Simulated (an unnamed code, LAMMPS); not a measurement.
# A ladder of settings on ionic liquid Pyr13+ triflate with water at 450 K (143 atoms), part 4 of 4

One fixed geometry of ionic liquid Pyr13+ triflate with water at 450 K (143 atoms) is solved on a ladder of settings. A setting counts as converged where the r.m.s. difference of forces stays under 1 % of the r.m.s. force.

unnamed code; Kohn-Sham DFT, PBE+D3(BJ), PAW (set soft_2), plane waves.

The cell: 36 C, 4 N, 74 H, 13 O, 4 S and 12 F. The network of contacts between molecules at the start is that of the classical potential that made the cell. The density was typed from a rule of thumb and may lie off the real one at this temperature. Sampling is at Γ alone, for a cell whose shortest periodic width is 11 Å.

So far. Step 10 (Cutoff 200 eV): Forces differ from the reference by 545 meV/Å r.m.s., 47 % of their size, far over a tolerance of 1 %; the energy by +2167 meV/atom, the pressure by +2.1 GPa and the gap by -0.14 eV. The setting is coarser than the default on purpose. Step 11 (Support functions high): Forces differ from the reference by 5.9 meV/Å r.m.s., 0.51 % of their size, within a tolerance of 1 %; the energy by -4.5 meV/atom and the pressure by -0.033 GPa.

### 14. Distances and neighbours

Bonds and neighbours are counted at the geometry of the runs.

Density 1.27 g/cm³, 10.33 Å³ an atom.

g(r), total and by pair (bins of 0.2 Å):

```csv
r (Å),total,H-H,H-C,H-O,H-F,H-N,H-S
0.90,0.12,0.00,0.23,0.65,0.00,0.00,0.00
1.10,3.54,0.00,13.37,0.58,0.00,0.00,0.00
1.30,0.32,0.00,0.00,0.00,0.00,0.00,0.00
1.50,1.35,0.18,0.00,0.00,0.00,0.00,0.00
1.70,0.63,2.28,0.00,0.00,0.00,0.00,0.00
1.90,0.49,1.06,0.17,0.37,0.00,2.57,0.00
2.10,1.39,0.59,3.00,0.00,0.15,11.57,0.00
2.30,1.20,1.94,1.04,0.00,0.48,1.97,0.00
2.50,1.21,1.45,0.88,0.75,1.04,0.60,0.00
2.70,1.21,1.35,1.77,1.61,0.45,1.07,0.26
2.90,0.96,1.20,1.11,1.16,0.54,1.68,0.70
3.10,0.88,0.92,0.92,1.32,1.23,1.23,0.60
3.30,0.95,0.86,1.23,1.47,0.73,0.91,1.29
3.50,0.84,0.89,0.87,0.84,1.29,0.00,0.67
3.70,0.86,1.15,0.74,0.54,0.93,0.00,0.87
3.90,0.85,0.83,0.80,0.52,1.03,0.25,1.83
4.10,0.93,1.00,0.87,1.05,0.89,0.83,1.32
4.30,1.00,0.92,0.96,1.29,1.32,0.65,1.60
4.50,0.86,0.67,0.82,1.24,0.95,0.99,1.67
4.70,1.04,1.15,0.91,1.32,0.96,1.09,1.08
4.90,1.04,0.95,0.96,1.57,1.19,0.58,0.83
5.10,1.00,0.90,0.80,0.96,1.50,0.61,1.54
5.30,0.93,0.92,0.85,1.09,1.21,0.64,1.34
5.50,0.92,0.80,0.72,1.29,1.07,0.86,1.33
```

Bonds by pair of elements; cutoffs follow the first minimum of g(r), held within bounds set by covalent radii, and pairs that aren't listed don't count as bonded:

```
pair A-B  cutoff (Å)  bonds  mean length (Å)  spread (Å)  shortest (Å)  B about A  A about B
     H-C        1.34     72             1.08       0.039             1      0.973          2
     H-O        1.21      2                1           0             1      0.027      0.154
     C-C        1.85     20              1.5        0.04          1.43       1.11       1.11
     C-F        1.62     12             1.36       0.035          1.29      0.333          1
     C-N        1.79     16             1.51       0.045          1.40      0.444          4
     C-S        2.21      4             1.83       0.073          1.72      0.111          1
     O-S        1.93     12             1.45       0.023          1.41      0.923          3
```

How many atoms have how many bonded neighbours:

```
element  mean   1  2   4
      C     4   0  0  36
      F     1  12  0   0
      H     1  74  0   0
      N     4   0  0   4
      O  1.08  12  1   0
      S     4   0  0   4
```

Rings of the network by King's shortest-path rule, up to 12 atoms, one path for each pair of neighbours; H, halogens, alkali and alkaline-earth atoms are left out, and the last column divides by all other atoms, bonded or not:

| ring size (atoms) | rings | per network atom |
| --- | --- | --- |
| 5 | 4 | 0.07 |

By these cutoffs all C atoms have 4, all F atoms have 1, all H atoms have 1 and all N atoms have 4 bonded neighbours. All rings counted have 5 atoms.

The surroundings of N58, one of the 4 N atoms, nearest first, numbered as they follow in the input and with coordinates relative to it.

```
atom      x      y      z  distance (Å)  bonds  Löwdin charge (e)     Fx     Fy  Fz (eV/Å)
 N58   0.00   0.00   0.00          0.00      4               0.11  -0.44   2.46       1.89
 C57   1.06  -0.58  -0.90          1.51      4              -0.16   0.30   0.00       0.87
 C60  -0.91  -0.99   0.72          1.53      4              -0.16  -0.04  -0.73       0.71
 C59   0.68   0.93   1.04          1.55      4              -0.34  -0.06  -0.23      -0.56
 C63  -1.00   0.83  -0.88          1.57      4              -0.19   0.35  -4.08      -0.78
 H80  -0.38   1.14  -1.66          2.05      1               0.23   0.67   0.70      -1.51
 H70   1.69   0.30  -1.15          2.07      1               0.19  -0.32  -0.36      -0.19
 H69   0.56  -0.98  -1.81          2.13      1               0.20   0.57   0.11       0.58
 H72   1.13   0.31   1.82          2.17      1               0.22  -0.10   0.29      -0.14
 H71  -0.07   1.61   1.46          2.18      1               0.23  -0.08  -0.25       0.06
 H73   1.46   1.54   0.54          2.19      1               0.22  -0.30  -0.39       0.15
 H75  -1.60  -0.42   1.46          2.20      1               0.20   1.20  -0.74      -1.09
 H74  -0.35  -1.84   1.21          2.23      1               0.21  -0.10   1.19       0.04
 H81  -1.46   1.66  -0.46          2.26      1               0.23  -0.65   1.31       1.52
 C61  -1.60  -1.56  -0.46          2.28      4              -0.26  -1.58  -1.62      -2.05
```

The column of bonds counts only the pairs H-C within 1.34 Å, H-O within 1.21 Å, C-C within 1.85 Å, C-F within 1.62 Å, C-N within 1.79 Å, C-S within 2.21 Å, O-S within 1.93 Å; other neighbours, such as metal atoms beside each other in a compound, aren't counted, and periodic images can show an atom twice.

### 15. Results

```json
{
 "free energy per atom": "-226.7869 eV/atom",
 "pressure": "3.67 GPa",
 "r.m.s. force component": "1.152 eV/Å",
 "gap (highest filled to lowest empty level)": "4.686 eV",
 "wall time of the 9 DFT runs": "3.7 min"
}
```

Tightening the reference moves its forces by 0.39 % with a cutoff of 500 eV, within the tolerance. No finished run tests a denser k-mesh on its own, so convergence there is open. Of the other numerical variants, support functions high (0.51 %) stays within 1 % of the reference; cutoff 200 eV (47 %) lies over 1 %. Among the changes of functional, dispersion, potentials or spin set against this reference that can be judged, functional LDA (no dispersion) moves the forces most, by 305 meV/Å r.m.s. (27 %). Left aside here: spin polarised (0.017 meV/Å). At 143 atoms the run with support functions high takes roughly 37 times the time of plane waves (whose run also made extra analyses, so the like-for-like ratio is larger), in 19 SCF cycles against 10. In energy the support functions at preset levels lie below plane waves at 420 eV. Their grid holds more waves than that cutoff, so part of the difference is likely the reference's own basis error.

The highest filled and lowest empty levels differ by 4.69 eV (at Γ alone); a semilocal functional tends to put such gaps too low. In a disordered cell it changes from sample to sample and from frame to frame. By these cutoffs all C atoms have 4, all F atoms have 1, all H atoms have 1 and all N atoms have 4 bonded neighbours.

**Limits.** In the spin-polarised runs the search for a state of lower energy was switched off. The force components of 1.2 eV/Å r.m.s. come partly from thermal motion and partly from the difference between the classical potential and DFT, above all in bond lengths inside molecules. The pressure of 3.7 GPa is that of one thermal frame, in which the classical model's bond lengths enter as well as the volume, without the kinetic term and with the strain of bonds inside molecules.

Wall times in the study that this comes from, which may hold more runs than are used here (H74C36S4N4O13F12, 143 atoms), on shared hosts:

| program | run | level | k-mesh | cutoff | hardware | wall time |
| --- | --- | --- | --- | --- | --- | --- |
| unnamed code | SCF and DOS | PBE+D3(BJ) | 1×1×1 | 420 eV | 8 threads of AMD EPYC 9R45 (Zen 5) | 4.3 s |
| unnamed code | SCF and DOS | PBE+D3(BJ), spin-polarised | 1×1×1 | 420 eV | 8 threads of AMD EPYC 9R45 (Zen 5) | 4.8 s |
| unnamed code | SCF and DOS | PBE+D3(BJ) | 1×1×1 | 1500 eV | 8 threads of AMD EPYC 9R45 (Zen 5) | 37 s |
| unnamed code | SCF and DOS | PBEsol+D3(BJ) | 1×1×1 | 420 eV | 8 threads of AMD EPYC 9R45 (Zen 5) | 3.9 s |
| unnamed code | SCF and DOS | RPBE+D3(BJ) | 1×1×1 | 420 eV | 8 threads of AMD EPYC 9R45 (Zen 5) | 4 s |
| unnamed code | SCF and DOS | LDA | 1×1×1 | 420 eV | 8 threads of AMD EPYC 9R45 (Zen 5) | 4 s |
| unnamed code | SCF and DOS | PBE+D3(BJ) | 1×1×1 | 500 eV | 8 threads of AMD EPYC 9R45 (Zen 5) | 4.8 s |
| unnamed code | SCF and DOS (altered settings) | PBE+D3(BJ) | 1×1×1 | 200 eV | 8 threads of AMD EPYC 9R45 (Zen 5) | 1.9 s |
| unnamed code | SCF and DOS | PBE+D3(BJ), high-accuracy support functions | 1×1×1 | 795 eV | 8 threads of AMD EPYC 9R45 (Zen 5) | 2.7 min |

[Logs are printed without paths, hosts, clocks, repeated set-up lines and the standing remarks that a program may print on its own settings, such as how far it seeks lower states.]

[Hosts, paths, dates, database ids (printed as entryN), source tags and the programs' standing remarks are cut or masked in the printed files.]
